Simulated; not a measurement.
**From PBE to G0W0: HfS2/HfS2/HfS2 (1T multilayer)**

Wanted: the fundamental gap of HfS2/HfS2/HfS2 (1T multilayer) with a many-body correction, and what it costs.

Method: PBE, then G0W0 on it, plane waves, PAW.

## 1. Starting point

The cell holds 9 atoms: 3 Hf and 6 S. Cell: a = 3.640 Å, b = 3.640 Å, c = 56.600 Å, α = 90.0°, β = 90.0°, γ = 120.0°. Regions: layer 1 (HfS2), 3 atoms (1 Hf and 2 S); layer 2 (HfS2), 3 atoms (1 Hf and 2 S); layer 3 (HfS2), 3 atoms (1 Hf and 2 S). Vacuum lies along c.

The start is a generated structure, not a measured one. At the settings of the band run the largest force is still 0.09 eV/Å. Spin-orbit coupling is left out unless a step names it. The Coulomb interaction is cut off across the vacuum.

## 2. Relaxing the structure

A relaxation at this level of theory: leftover forces would pass straight into the levels.

This step: DFT, PBE-D3(BJ), plane waves, PAW; PAW set soft_1.

File input.yaml:

```yaml
crystal:
  lattice:
    - [3.64, 0.0, 0.0]
    - [-1.82, 3.1523324698, 0.0]
    - [0.0, 0.0, 56.6]
  atoms:
    - { symbol: Hf, position: [0.0, 0.0, 0.3957597173] }
    - { symbol: S, position: [0.3333333333, 0.6666666667, 0.4213780919] }
    - { symbol: S, position: [0.6666666667, 0.3333333333, 0.3701413428] }
    - { symbol: Hf, position: [0.0, 0.0, 0.5] }
    - { symbol: S, position: [0.3333333333, 0.6666666667, 0.5256183745] }
    - { symbol: S, position: [0.6666666667, 0.3333333333, 0.4743816255] }
    - { symbol: Hf, position: [0.0, 0.0, 0.6042402827] }
    - { symbol: S, position: [0.3333333333, 0.6666666667, 0.6298586572] }
    - { symbol: S, position: [0.6666666667, 0.3333333333, 0.5786219081] }
  periodic: [true, true, false]
kpoints:
  mp_grid: { grid: [6, 6, 1] }
hamiltonian:
  xc: pbe
  dispersion: d3bj
  pseudopotentials: { kind: paw, paw: { folder: soft_1 } }
scf:
  occupations: { method: fermi_dirac, width: 0.02 }
relax:
  f_tol: 0.01
  max_steps: 100
  cell: {}
```

Launch:

```
$ dft run input.yaml --threads 3 --pin off --max-ram 92160MiB --backend cuda --events-out ev --progress --plain --runs-dir out --devices 1 --max-vram 13GiB
```

Numbers of over 12 decimals in the logs are rounded to 6 here.

What it wrote:

```text
GPUs: using 1 of 1 available (devices: 1).
Engine: dft, x86_64-unknown-linux-gnu
Pseudopotentials: kind: paw
Pseudopotential: Hf, paw, valence charge 26, recommended cutoff 420 eV (normal), soft_1/Hf.paw
Pseudopotential: S, paw, valence charge 6, recommended cutoff 420 eV (normal), soft_1/S.paw
Functional definition: PBE
  parameter kappa = 0.804
  parameter beta = 0.066725
  exchange = pbe_x(kappa = kappa, mu = beta*pi^2/3)
  correlation = pbe_c(beta = beta)
device memory: the entry about to start is reckoned to put 5.3 GiB on a device that reports 40.8 GiB free (of which the cap on the GPU budget leaves the run 13.0 GiB)
GPU FFT provider: cuFFT
GPU libraries: cuBLAS 13.8.2, cuFFT 12.4.0, cuSOLVER 12.3.4
Crystal: 9 atoms, lattice volume = 649.456 Å³
Basis set: ecut = 420 eV, 12489 PW (Γ), exchange–correlation on 50×50×768 points (8 copies of the dense FFT grid, shifted against one another)
Bands: 69, of which v1, the nominal top of the filled ones, is band 57 counted from 1 (56 counted from 0)
Symmetry: 12 space group operations
Space group: P-3m1 (ITA 164), of the structure as read, at distance tolerance 8.7e-5 Å
k-points: 7 of 36
Non-local potential: Hf, projectors of the file, l = 0: 3, l = 1: 2, l = 2: 2, l = 3: 3
Non-local potential: S, projectors of the file, l = 0: 2, l = 1: 2, l = 2: 1
PAW form: soft (Blöchl's): semilocal exchange-correlation on the pseudo side does not see the compensation charge
PAW one-centre angular grid: Hf, 590 points (default); XC on 64 Gauss nodes
PAW one-centre angular grid: S, 110 points (default); XC on 64 Gauss nodes
Initial density: superposition of atomic densities (neutral atoms: chi_scale 0, normalization atom)
Initial wavefunctions: pseudopotential atomic-orbital guess
GPU buffer pool allocated for 240000 grid points (all kernels)
GPU transforms: local potential and band sums: pruned to the plane-wave sphere, on 25×25×384
Functional: x = pbe(κ = 0.804, μ = 0.219515), c = pbe(β = 0.066725)
SCF iter   1: F=—  HF=-52598.357306 eV  |F-HF|=—  |Δ(HF+E_count)|=         —  Δρ=2.97e-2  dr2=9.33e0  ethr=3.10e-3  ⟨swp⟩=14.3  Hψ=3090  notcnv=0  defer=2
preconditioner: auto → Resta (q_TF=auto, 2.042 Å⁻¹)  ε∞=2.4  [insulator: Δε(μ)=2.170 eV  Ē_g=11.535 eV  σ=0.020 eV  W_gap=1.00  n_scr=78 (ndim 8)  ℏωp=13.8 eV  f_vac=0.679  D(μ)=0.00/eV (n_scr^D=0)  ε∞_Penn≈2.4  vacuum switching on, ρ_ref=9.6e-3 e/Å³]
SCF iter   2: F=—  HF=-52595.834765 eV  |F-HF|=—  |Δ(HF+E_count)|=    2.52e0  Δρ=1.16e-2  dr2=9.83e-1  ethr=3.10e-3  ⟨swp⟩=4.7  Hψ=1263  notcnv=0  defer=24
SCF iter   3: F=—  HF=-52595.667151 eV  |F-HF|=—  |Δ(HF+E_count)|=   1.68e-1  Δρ=5.86e-3  dr2=1.91e-1  ethr=8.62e-4  ⟨swp⟩=3.7  Hψ=1106  notcnv=0  defer=24
SCF iter   4: F=—  HF=-52595.663897 eV  |F-HF|=—  |Δ(HF+E_count)|=   3.25e-3  Δρ=2.40e-3  dr2=2.17e-2  ethr=1.67e-4  ⟨swp⟩=4.1  Hψ=1110  notcnv=0  defer=24
SCF iter   5: F=—  HF=-52595.668960 eV  |F-HF|=—  |Δ(HF+E_count)|=   5.06e-3  Δρ=4.15e-4  dr2=1.39e-3  ethr=1.90e-5  ⟨swp⟩=2.6  Hψ=1033  notcnv=0  defer=24
SCF iter   6: F=—  HF=-52595.667865 eV  |F-HF|=—  |Δ(HF+E_count)|=   1.09e-3  Δρ=1.50e-4  dr2=4.39e-4  ethr=1.22e-6  ⟨swp⟩=3.0  Hψ=1165  notcnv=0  defer=24
SCF iter   7: F=—  HF=-52595.668126 eV  |F-HF|=—  |Δ(HF+E_count)|=   2.60e-4  Δρ=9.42e-5  dr2=2.39e-4  ethr=3.85e-7  ⟨swp⟩=3.0  Hψ=749  notcnv=0  defer=24
SCF iter   8: F=—  HF=-52595.668323 eV  |F-HF|=—  |Δ(HF+E_count)|=   1.98e-4  Δρ=4.42e-5  dr2=4.36e-5  ethr=2.10e-7  ⟨swp⟩=2.0  Hψ=600  notcnv=0  defer=24
SCF iter   9: F=—  HF=-52595.668850 eV  |F-HF|=—  |Δ(HF+E_count)|=   5.26e-4  Δρ=1.57e-5  dr2=3.10e-6  ethr=3.83e-8  ⟨swp⟩=3.3  Hψ=1002  notcnv=0  defer=24
SCF iter  10: F=—  HF=-52595.668851 eV  |F-HF|=—  |Δ(HF+E_count)|=   1.14e-6  Δρ=7.69e-6  dr2=8.83e-7  ethr=2.72e-9  ⟨swp⟩=2.9  Hψ=1066  notcnv=0  defer=24
SCF iter  11: F=-52595.668850 eV  HF=-52595.668851 eV  |F-HF|=1.04e-7  |Δ(HF+E_count)|=   2.94e-7  Δρ=3.12e-6  dr2=8.71e-8  ethr=8.77e-11  ⟨swp⟩=6.0  Hψ=2978  notcnv=0
SCF 1 converged in 11 iterations: F = -52595.668850 eV  dr2 = 8.71e-8
  greatest PAW one-centre occupation: 0.999 electrons in one spin orbital (limit 2), on the Hf atom at site 6 (counted from 0), in its partial waves of l = 0
relax step   1: F+E_penalty+E_count = -52595.66885045 eV  Δ(F+E_penalty+E_count) = +0.000e0 eV  max|allowed force component| = 6.963e-2 eV/Å  Δτ_max = 0.0000 Å  P = -2.614 N/m  Ω = 649.456 Å³  fix = [c, alpha, beta]  reactions: c +0.000 N/m  (11 SCF iters, dr2 threshold 1.00e-7 eV, accepted)
[...]
relax step   2: F+E_penalty+E_count = -52595.68103665 eV  Δ(F+E_penalty+E_count) = -1.219e-2 eV  max|allowed force component| = 9.358e-2 eV/Å  Δτ_max = 0.1972 Å  P = +1.127 N/m  Ω = 634.139 Å³  energy of the carried Pulay correction = +9.678e-4 eV  fix = [c, alpha, beta]  reactions: c +0.000 N/m  (9 SCF iters, dr2 threshold 9.00e-7 eV, accepted)
[...]
relax step   3: F+E_penalty+E_count = -52595.68831306 eV  Δ(F+E_penalty+E_count) = -7.276e-3 eV  max|allowed force component| = 6.964e-2 eV/Å  Δτ_max = 0.0987 Å  P = +0.418 N/m  Ω = 639.956 Å³  energy of the carried Pulay correction = +5.976e-4 eV  fix = [c, alpha, beta]  reactions: c +0.000 N/m  (8 SCF iters, dr2 threshold 5.47e-7 eV, accepted)
[...]
relax step   4: F+E_penalty+E_count = -52595.68938476 eV  Δ(F+E_penalty+E_count) = -1.072e-3 eV  max|allowed force component| = 2.715e-3 eV/Å  Δτ_max = 0.0261 Å  P = +0.016 N/m  Ω = 640.322 Å³  energy of the carried Pulay correction = +5.744e-4 eV  fix = [c, alpha, beta]  reactions: c +0.000 N/m  (7 SCF iters, dr2 threshold 3.03e-7 eV, accepted)
[...]
relax step   5: F+E_penalty+E_count = -52595.68881844 eV  Δ(F+E_penalty+E_count) = +5.663e-4 eV  max|allowed force component| = 2.862e-3 eV/Å  Δτ_max = 0.0000 Å  P = +0.014 N/m  Ω = 640.322 Å³  fix = [c, alpha, beta]  reactions: c +0.000 N/m  stress off target by 1.38e-2 N/m on what of the cell is left free  SCF on the basis re-selected at this cell (its energy is not comparable with the rows above)  (9 SCF iters)
basis re-selected at this cell: Δ(F+E_penalty+E_count) = +5.663e-4 eV, ΔP = -0.002 N/m vs the last step (what re-selecting the basis moved, of the pressure what is left beyond the Pulay correction that the steps carried, after the strain that the cell walked since its last selection, with what the two solves' SCF thresholds leave and, on support functions, any second-order correction that the steps lacked; it is no m [...]
SCF converged after 9 iterations
Free energy (F): -52595.688818 eV
Harris-Foulkes:  -52595.688818 eV  (|F-HF|=2.84e-10)
Internal energy: -52595.688818 eV  (E = F + TS)
E sigma→0 (E₀):  -52595.688818 eV
Fermi energy:    -5.764586 eV
--- Per-component energies (eV) ---
  E_band       = -2371.282435
  E_kinetic    = 1849.937814
  E_local      = -921649.372083  (includes V_loc(G=0)·N_el)
  E_nonlocal   = 390.286905
  E_hartree    = 459267.078259
  E_xc         = -1332.278181
  E_vxc        = -1259.464375  (∫ρ·V_xc dr)
  E_paw        = -26744.595615  (= ΣΔE_a)
  E_vpaw       = -236.827157  (= ΣTr[D̂ρ^β])
  E_aug_tail   = 0.000244  (compensation charges beyond the density's cutoff)
  E_ewald      = 435625.953672
  E_disp       = -2.699834  (pairwise vdW)
  E_smearing   = -0.000000  (= −TS)
  E_closure    = 0.000000  (closes the sum)
  Σ components = -52595.688818   (vs F -52595.688818, Δ=0.00e0)
--- Forces (eV/Å), atoms counted from 1 ---
  atom   1  Hf     0.00000000    -0.00000000     0.00106631
  atom   2  S      0.00000000    -0.00000000     0.00281797
  atom   3  S     -0.00000000     0.00000000    -0.00188354
  atom   4  Hf     0.00000000     0.00000000     0.00000000
  atom   5  S      0.00000000    -0.00000000     0.00286188
  atom   6  S     -0.00000000     0.00000000    -0.00286188
  atom   7  Hf    -0.00000000     0.00000000    -0.00106631
  atom   8  S      0.00000000    -0.00000000     0.00188354
  atom   9  S     -0.00000000     0.00000000    -0.00281797
  max |Σ_I F_I| component: 8.67e-19 eV/Å
--- 2D stress c σ (N/m, compression-positive) ---
        0.013794       0.000000       0.000000
        0.000000       0.013794       0.000000
        0.000000       0.000000       0.000000
  P = ½ c Tr σ = 0.0138 N/m
--- Band table (eV; the first three rows and the last of 7) ---
  k-point 0: bands = [... 53 lower, -6.3594, -6.3594, -6.3126, -6.3126, -4.3223, -4.3223, -4.2938, -4.2938, ... 8 higher]
  k-point 1: bands = [... 53 lower, -6.9477, -6.8795, -6.8015, -6.4320, -4.4607, -4.4345, -4.4248, -3.5343, ... 8 higher]
  k-point 2: bands = [... 53 lower, -7.4009, -7.3187, -7.2809, -6.9539, -5.0073, -4.9530, -4.9110, -2.6378, ... 8 higher]
  k-point 6: bands = [... 53 lower, -8.1803, -8.1196, -8.1196, -7.9679, -3.6187, -3.5286, -3.4630, -2.8991, ... 8 higher]
--- Relaxed structure (4 steps of the walk, 4 accepted, 1 SCFs on fresh bases) ---
  F+E_penalty+E_count = -52595.68881844 eV   max|allowed force component| = 2.862e-3 eV/Å   (the final SCF, on the basis selected at the relaxed cell)
  cell:  # Å, volume = 640.3217 Å³
    - [3.614312, 0.0, 0]
    - [-1.807156, 3.130086, 0]
    - [0, 0, 56.6]
  atoms:
    - { symbol: Hf, position: [0, 0, 0.397911] }
    - { symbol: S, position: [0.333333, 0.666667, 0.423580] }
    - { symbol: S, position: [0.666667, 0.333333, 0.372190] }
    - { symbol: Hf, position: [0, 0, 0.500000] }
    - { symbol: S, position: [0.333333, 0.666667, 0.525655] }
    - { symbol: S, position: [0.666667, 0.333333, 0.474345] }
    - { symbol: Hf, position: [0, 0, 0.602089] }
    - { symbol: S, position: [0.333333, 0.666667, 0.627810] }
    - { symbol: S, position: [0.666667, 0.333333, 0.576420] }
```

Elapsed: 12 s, on 1 × NVIDIA H100 80GB HBM3 (shared by 6 runs) with 3 threads of AMD EPYC 7R13 (Zen 3), shared host; peak memory 1.1 GiB.

The steps of the relaxation:

```
step  energy less that of the first step (eV)  largest force component (eV/Å)  volume (Å³)
   1                                   0.0000                          0.0696       649.46
   2                                  -0.0122                          0.0936       634.14
   3                                  -0.0195                          0.0696       639.96
   4                                  -0.0205                          0.0027       640.32
  5*                                  -0.0200                          0.0029       640.32
```

Relaxation steps marked * repeat the geometry before them on a plane-wave basis chosen anew for their cell, so energy and pressure can jump there.

Forces are held to the 12 operations that the run works with; a distortion that breaks them can't arise in this run.

```
cell as run  before  after  change
      a (Å)   3.640  3.614  -0.7 %
      b (Å)   3.640  3.614  -0.7 %
```

The atoms that moved most (Å, along periodic axes as changes of fractional coordinates times the final cell, across vacuum about the mean position):

```
atom     dx     dy      dz  length
  S9  0.000  0.000  -0.125   0.125
  S2  0.000  0.000   0.125   0.125
 Hf7  0.000  0.000  -0.122   0.122
 Hf1  0.000  0.000   0.122   0.122
  S8  0.000  0.000  -0.116   0.116
  S3  0.000  0.000   0.116   0.116
```

## 3. The PBE band structure

Levels along a band path, at the cheap level, show where the edges lie and whether the meshes to come will hold them.

This step: DFT, PBE, plane waves, PAW; PAW set soft_1.

The cell differs from the one that the last finished run ended in (c 56.600 → 52.100 Å).

File input.yaml:

```yaml
crystal:
  lattice:
    - [3.6143115939, 0.0, 0.0]
    - [-1.8071557969, 3.1300856575, 0.0]
    - [0.0, 0.0, 52.1]
  atoms:
    - { symbol: Hf, position: [0.0, 0.0, 0.3890936916] }
    - { symbol: S, position: [0.3333333333, 0.6666666667, 0.4169792864] }
    - { symbol: S, position: [0.6666666667, 0.3333333333, 0.3611506974] }
    - { symbol: Hf, position: [0.0, 0.0, 0.5] }
    - { symbol: S, position: [0.3333333333, 0.6666666667, 0.5278709897] }
    - { symbol: S, position: [0.6666666667, 0.3333333333, 0.4721290103] }
    - { symbol: Hf, position: [0.0, 0.0, 0.6109063084] }
    - { symbol: S, position: [0.3333333333, 0.6666666667, 0.6388493026] }
    - { symbol: S, position: [0.6666666667, 0.3333333333, 0.5830207136] }
  periodic: [true, true, false]
kpoints:
  mp_grid: { grid: [6, 6, 1] }
  band_path:
    path:
      - [0, 0, 0]
      - [0.5, 0, 0]
      - [0.3333333333333, 0.3333333333333, 0]
      - [0, 0, 0]
    npoints: 10
hamiltonian:
  xc: pbe
  pseudopotentials: { kind: paw, paw: { folder: soft_1 } }
scf:
  occupations: { method: fermi_dirac, width: 0.02 }
  n_extra_bands: 7
output:
  eigenvalues: true
  forces: true
  stress: true
  write_density: true
  write_potential: true
  elf: true
  volumetric_format: npy
```

What it wrote:

```text
[...]
GPUs: using 1 of 1 available (devices: 1).
[...]
GPU FFT provider: cuFFT
GPU libraries: cuBLAS 13.8.2, cuFFT 12.4.0, cuSOLVER 12.3.4
Crystal: 9 atoms, lattice volume = 589.413 Å³
Basis set: ecut = 420 eV, 11395 PW (Γ), exchange–correlation on 50×50×720 points (8 copies of the dense FFT grid, shifted against one another)
Bands: 64, of which v1, the nominal top of the filled ones, is band 57 counted from 1 (56 counted from 0)
Symmetry: 12 space group operations
[...]
k-points: 7 of 36
[...]
GPU buffer pool allocated for 225000 grid points (all kernels)
[...]
SCF iter   1: F=—  HF=-52595.594135 eV  |F-HF|=—  |Δ(HF+E_count)|=         —  Δρ=3.09e-2  dr2=8.92e0  ethr=3.10e-3  ⟨swp⟩=15.6  Hψ=2920  notcnv=0
[...]
SCF iter  10: F=-52592.988992 eV  HF=-52592.988992 eV  |F-HF|=2.94e-8  |Δ(HF+E_count)|=   3.30e-8  Δρ=3.20e-6  dr2=8.12e-8  ethr=8.77e-11  ⟨swp⟩=29.4  Hψ=6626  notcnv=0
SCF 1 converged in 10 iterations: F = -52592.988992 eV  dr2 = 8.12e-8
[...]
NSCF: frozen V_eff on 31 k-points
WARN: The output density's exchange-correlation potential varies sharply where the density is thin. Do not read a vacuum level from v_tot or v_xc, or from such a field of the output density. On a cell that repeats whose density bears no net charge and no dipole along the vacuum's axis use v_es (v_loc + v_h of the components); under efield.dipole_correction with no amplitude use v_es + v_field, which holds any externa [...]
SCF converged after 10 iterations
Free energy (F): -52592.988992 eV
[...]
Internal energy: -52592.988992 eV  (E = F + TS)
E sigma→0 (E₀):  -52592.988992 eV
Fermi energy:    -5.764852 eV
[...]
--- Forces (eV/Å), atoms counted from 1 ---
  atom   1  Hf     0.00000000    -0.00000000    -0.07739255
  atom   2  S      0.00000000    -0.00000000    -0.02732632
  atom   3  S     -0.00000000     0.00000000    -0.08928786
  atom   4  Hf     0.00000000     0.00000000     0.00000000
  atom   5  S      0.00000000    -0.00000000    -0.01108816
  atom   6  S     -0.00000000     0.00000000     0.01108816
  atom   7  Hf    -0.00000000     0.00000000     0.07739255
  atom   8  S      0.00000000    -0.00000000     0.08928786
  atom   9  S      0.00000000     0.00000000     0.02732632
  max |Σ_I F_I| component: 9.25e-18 eV/Å
--- 2D stress c σ (N/m, compression-positive) ---
        4.122741       0.000000       0.000000
        0.000000       4.122741       0.000000
        0.000000       0.000000       0.000000
  P = ½ c Tr σ = 4.1227 N/m
--- Band table (eV; the first three rows and the last of 7) ---
  k-point 0: bands = [... 53 lower, -6.3597, -6.3597, -6.3129, -6.3129, -4.3225, -4.3225, -4.2941, -4.2941, ... 3 higher]
  k-point 1: bands = [... 53 lower, -6.9480, -6.8798, -6.8018, -6.4322, -4.4610, -4.4348, -4.4251, -3.5345, ... 3 higher]
  k-point 2: bands = [... 53 lower, -7.4012, -7.3190, -7.2812, -6.9541, -5.0075, -4.9533, -4.9113, -2.6381, ... 3 higher]
  k-point 6: bands = [... 53 lower, -8.1806, -8.1199, -8.1199, -7.9681, -3.6189, -3.5289, -3.4633, -2.8993, ... 3 higher]
```

The job ended after 7.7 s (1 × NVIDIA H100 80GB HBM3 (shared by 6 runs) with 3 threads; peak memory 1.2 GiB; 9 s of CPU time).

Numbers from this step:

```
filled bands                    : 57
gap                             : 1.103 eV
valence top at                  : Γ
conduction bottom at            : M
least direct gap                : 1.915 eV
cell height                     : 52.10 Å
thickness between outer atoms   : 14.47 Å
ionisation potential (top face) : 6.313 eV
electron affinity (top face)    : 5.210 eV
```

The gap is indirect, with the least direct gap 0.81 eV higher.

Electronic bands along the path, in eV, zero at the top of the highest nominally filled band:

```
  point  band 54  band 55  band 56  band 57  band 58  band 59  band 60  band 61
      Γ    -0.05    -0.05     0.00     0.00     1.99     1.99     2.02     2.02
halfway    -0.87    -0.85    -0.61    -0.35     1.57     1.59     1.62     3.27
      M    -1.23    -1.10    -1.00    -0.94     1.10     1.17     1.21     4.12
halfway    -1.82    -1.60    -1.42    -1.22     1.91     2.03     2.12     3.85
      K    -1.87    -1.81    -1.81    -1.66     2.69     2.78     2.85     3.41
halfway    -1.62    -0.75    -0.64    -0.57     2.24     2.33     2.41     2.51
      Γ    -0.05    -0.05     0.00     0.00     1.99     1.99     2.02     2.02
```

Valence density in the ca plane at fractional y = 0.000, with atoms of Hf within 0.2 Å of it. It is the smooth field of the valence electrons, not physical close to the nuclei.

Ten steps, logarithmic in the rise over the least value, from '0' (0 e/Å³) to '9' (45 e/Å³), each cell a mean:
```
00000000000000000000002698510000000000279841
00000000000000000000001344210000000000134421
00000000000000000000011111111000000001111111
00000000000000000000111000011100000011100001
00000000000000000001111000011100000111100001
00000000000000000000111000011100000011100001
00000000000000000000001122110000000000112211
00000000000000000000002576310000000000257631
00000000000000000000003799510000000000379951
```
Columns run along c (16.0 Å, from fractional 0.22 to 0.53 of the cell), rows up along a (3.6 Å). Atoms in or near the plane, at fractional coordinates: Hf at (0.39, 0.00), Hf at (0.50, 0.00).

Electrostatic potential energy in the ca plane at fractional y = 0.000, with atoms of Hf within 0.2 Å of it. With pseudopotentials it is smooth inside the atoms' cores, unlike the true potential.

Values in eV, 5 rows by 16 columns, each cell a mean:
```
  0   0   0   0   0   0  -1  -6 -31 -32  -6  -1  -1 -10 -34 -27
  0   0   0   0   0   0  -1  -5 -11 -12  -5  -1  -2  -6 -13 -10
  0   0   0   0   0   0  -2  -7  -5  -6  -7  -2  -3  -7  -5  -6
  0   0   0   0   0   0  -1  -5 -17 -17  -5  -1  -2  -6 -20 -14
  0   0   0   0   0   0  -1  -7 -33 -33  -7  -1  -1 -11 -34 -30
```
Columns run along c (16.0 Å, from fractional 0.22 to 0.53 of the cell; values clipped at the 3rd and 97th percentile), rows up along a (3.6 Å). Atoms in or near the plane, at fractional coordinates: Hf at (0.39, 0.00), Hf at (0.50, 0.00).

[end of part 1 of 2]

[Paths, hosts, dates, memory and timing lines, banners, echoed tables and standing remarks are left out of the program output.]

[Logs are printed without paths, hosts, clocks, repeated set-up lines and the standing remarks that a program may print on its own settings, such as how far it seeks lower states.]

[Runs of the session that timed out or met a known fault of the program may be left out.]

[Cells called generated may have been cut or substituted from an entry of the Crystallography Open Database or the Materials Project.]

[Hosts, paths, dates, database ids (printed as entryN), source tags and the programs' standing remarks are cut or masked in the printed files.]
